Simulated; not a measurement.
# Changed inputs in constrained RPA: WS2 (1T sheet), part 2 of 2

Wanted: the sensitivity and cost of U and J for WS2 (1T sheet).

Constrained RPA on PBE, plane waves, PAW.

So far. Step 4 (Changed: 3×3×1 mesh): On the W t2g shell, screening brings the on-site interaction from 12.3 eV down to U = 4.54 eV.

**7. Changed: a hybrid parent, which the program doesn't serve**

This step: constrained RPA on HSE06, plane waves, PAW.

Input file input.yaml:

```yaml
crystal:
  lattice:
    - [0.0, 2.26637221, 2.26637221]
    - [2.26637221, -2.26637221, 0.0]
    - [17.09949059, 17.09949059, -17.09949059]
  atoms:
    - { symbol: W, position: [0.0, 0.0, 0.3192165679] }
    - { symbol: S, position: [0.3333333333, 0.6666666667, 0.3725653752] }
    - { symbol: S, position: [0.6666666667, 0.3333333333, 0.2658677606] }
  periodic: [true, true, false]
kpoints:
  mp_grid: { grid: [12, 12, 1] }
hamiltonian:
  xc: hse06
scf:
  occupations: { method: gaussian, width: 0.08 }
  n_extra_bands: 19
  max_iter: 150
  lower_state_search: "off"
output:
  crpa:
    kmesh: [6, 6, 1]
    target_bands: [v7, c2]
    projections:
      - { species: W, l: d, shell: 5, orbitals: [dxz, dyz, dxy] }
      - { species: S, l: p, shell: 3 }
```

Run with:

```
dft run input.yaml --threads 4 --pin off --max-ram 14745MiB --backend cpu --events-out ev --progress --plain --runs-dir out
```

Numbers of over 12 decimals in the logs are rounded to 6 here.

The log of the run:

```text
Error: output.crpa with hamiltonian.xc: <hybrid> — the cRPA pass is not lent the exchange term, and with exact exchange the velocity is complete only between two filled bands or a filled and an empty one, where its q→0 head needs it between a partly filled band and a filled or an empty one too; use an LDA or GGA functional, or a τ-reading meta-GGA without exact exchange such as r2scan
```

Elapsed: 0.03 s, on 4 threads of Arm Neoverse V1, shared host; peak memory 0.033 GiB.

The program refused the input before any cycle.

The program's message: “Error: output.crpa with hamiltonian.xc: <hybrid> — the cRPA pass is not lent the exchange term, and with exact exchange the velocity is complete only between two filled bands or a filled and an empty …”

The fault put into this input: a hybrid parent, which the program doesn't serve.

**8. Changed: r2SCAN**

This step: constrained RPA on r2SCAN, plane waves, PAW.

Changes to input.yaml since step 7:

```diff
@@ -13,3 +13,3 @@
 hamiltonian:
-  xc: hse06
+  xc: r2scan
 scf:
```

The log of the run:

```text
[...]
Crystal: 3 atoms, lattice volume = 263.492 Å³
Basis set: ecut = 500 eV, 6653 PW (Γ), exchange–correlation on 96×96×864 points (64 copies of the dense FFT grid, shifted against one another)
Bands: 32, of which v1, the nominal top of the filled ones, is band 13 counted from 1 (12 counted from 0)
Symmetry: 12 space group operations
[...]
k-points: 19 of 144
[...]
screened: U = 4.8511 eV, U' = 3.9113 eV, J = 0.3799 eV
      screened, to within: U = 8.9e-3 eV, U' = 8.9e-3 eV, J = 7.2e-4 eV
      bare: V = 11.7084 eV, V' = 10.1948 eV, J = 0.6043 eV
    Site 2, 3P, 3 of 3 p orbitals (Wannier functions 7, 8, 9; wannier90's mr 1, 2, 3):
      screened: U = 4.8511 eV, U' = 3.9113 eV, J = 0.3799 eV
      screened, to within: U = 8.9e-3 eV, U' = 8.9e-3 eV, J = 7.2e-4 eV
      bare: V = 11.7084 eV, V' = 10.1948 eV, J = 0.6043 eV
[...]
[key lines of the parts left out:]
SCF converged after 7 iterations
Free energy (F): -12210.627801 eV
Fermi energy:    -5.016611 eV
```

Elapsed: 6.8 min, on 4 threads; peak memory 2.3 GiB; 26 min of CPU time.

Numbers from this step:

```
U                                                 : 4.645 eV
U prime (inter-orbital)                           : 3.845 eV
J                                                 : 0.3714 eV
bare V                                            : 12.51 eV
bare J                                            : 0.5020 eV
stated bound on U                                 : 0.008328 eV
U over bare V                                     : 0.3713
electrons in the window                           : 14.00
head of the constrained inverse dielectric matrix : 0.6905
least eigenvalue of the projection's overlap      : 0.3936
target functions                                  : 9
bands in the sums                                 : 30
width of the target bands                         : 10.28 eV
weight of the projected orbitals in the window    : 0.9394
```

On the W t2g shell, screening brings the on-site interaction from 12.5 eV down to U = 4.64 eV.

**9. Changed: LDA**

This step: constrained RPA on LDA, plane waves, PAW.

Changes to input.yaml since step 8:

```diff
@@ -13,3 +13,3 @@
 hamiltonian:
-  xc: r2scan
+  xc: lda
 scf:
```

The log of the run:

```text
[...]
Crystal: 3 atoms, lattice volume = 263.492 Å³
Basis set: ecut = 420 eV, 5211 PW (Γ)
Bands: 32, of which v1, the nominal top of the filled ones, is band 13 counted from 1 (12 counted from 0)
Symmetry: 12 space group operations
[...]
k-points: 19 of 144
[...]
screened: U = 4.5751 eV, U' = 3.6624 eV, J = 0.3646 eV
      screened, to within: U = 8.3e-3 eV, U' = 8.3e-3 eV, J = 7.3e-4 eV
      bare: V = 11.6259 eV, V' = 10.1224 eV, J = 0.5915 eV
    Site 2, 3P, 3 of 3 p orbitals (Wannier functions 7, 8, 9; wannier90's mr 1, 2, 3):
      screened: U = 4.5751 eV, U' = 3.6624 eV, J = 0.3646 eV
      screened, to within: U = 8.3e-3 eV, U' = 8.3e-3 eV, J = 7.3e-4 eV
      bare: V = 11.6259 eV, V' = 10.1224 eV, J = 0.5915 eV
[...]
[key lines of the parts left out:]
SCF converged after 6 iterations
Free energy (F): -11870.592581 eV
Fermi energy:    -5.146247 eV
```

The job ended after 4.2 min (4 threads; peak memory 1.6 GiB).

This step gave:

* U: 4.385 eV
* U prime (inter-orbital): 3.602 eV
* J: 0.3639 eV
* bare V: 12.37 eV
* bare J: 0.4982 eV
* stated bound on U: 0.007823 eV
* U over bare V: 0.3544
* electrons in the window: 14.00
* head of the constrained inverse dielectric matrix: 0.6696
* least eigenvalue of the projection's overlap: 0.3839
* target functions: 9
* bands in the sums: 30
* width of the target bands: 9.786 eV
* weight of the projected orbitals in the window: 0.9377

On the W t2g shell, screening brings the on-site interaction from 12.4 eV down to U = 4.38 eV.

**10. Side by side**

Times are wall times on 4 threads of Arm Neoverse V1, shared host, good to a factor of about two.

```csv
run,bare V (eV),U (eV),J (eV),bound on U (eV),width (eV),time
target window,12.37,4.430,0.364,0.0078,9.84,3.9 min
9×9×1 mesh,12.33,4.430,0.362,0.0074,9.84,14 min
3×3×1 mesh,12.27,4.537,0.352,0.0103,9.84,39 s
r2SCAN,12.51,4.645,0.371,0.0083,10.28,6.8 min
LDA,12.37,4.385,0.364,0.0078,9.79,4.2 min
```

**11. Outcome**

| Property | Result |
| --- | --- |
| target window | U 4.43 eV, J 0.36 eV |
| 9×9×1 mesh | U 4.43 eV, J 0.36 eV |
| 3×3×1 mesh | U 4.54 eV, J 0.35 eV |
| r2SCAN | U 4.64 eV, J 0.37 eV |
| LDA | U 4.38 eV, J 0.36 eV |

**Reading.** 9×9×1 mesh moves U by −0.0002 eV (within the solver's bounds, for the mean over orbitals) at 3.6 times the time. 3×3×1 mesh moves U by +0.11 eV at 0.17 times the time. r2SCAN moves U by +0.21 eV. LDA moves U by −0.05 eV. The printed bound covers the solver alone, not the mesh. The parent state is non-magnetic and the interaction static (zero frequency); U depends on the window and the orbitals, so it belongs to this model alone. Spin-orbit coupling, which is strong for atoms this heavy, is left out. A window that holds the anion p bands defines a model with explicit ligands; its U belongs to that model and is not the U of DFT+U.

[Paths, hosts, dates, memory and timing lines, banners, echoed tables and standing remarks are left out of the program output.]

[Logs are printed without paths, hosts, clocks, repeated set-up lines and the standing remarks that a program may print on its own settings, such as how far it seeks lower states.]

[Runs of the session that timed out or met a known fault of the program may be left out.]

[Hosts, paths, dates, database ids (printed as entryN), source tags and the programs' standing remarks are cut or masked in the printed files.]
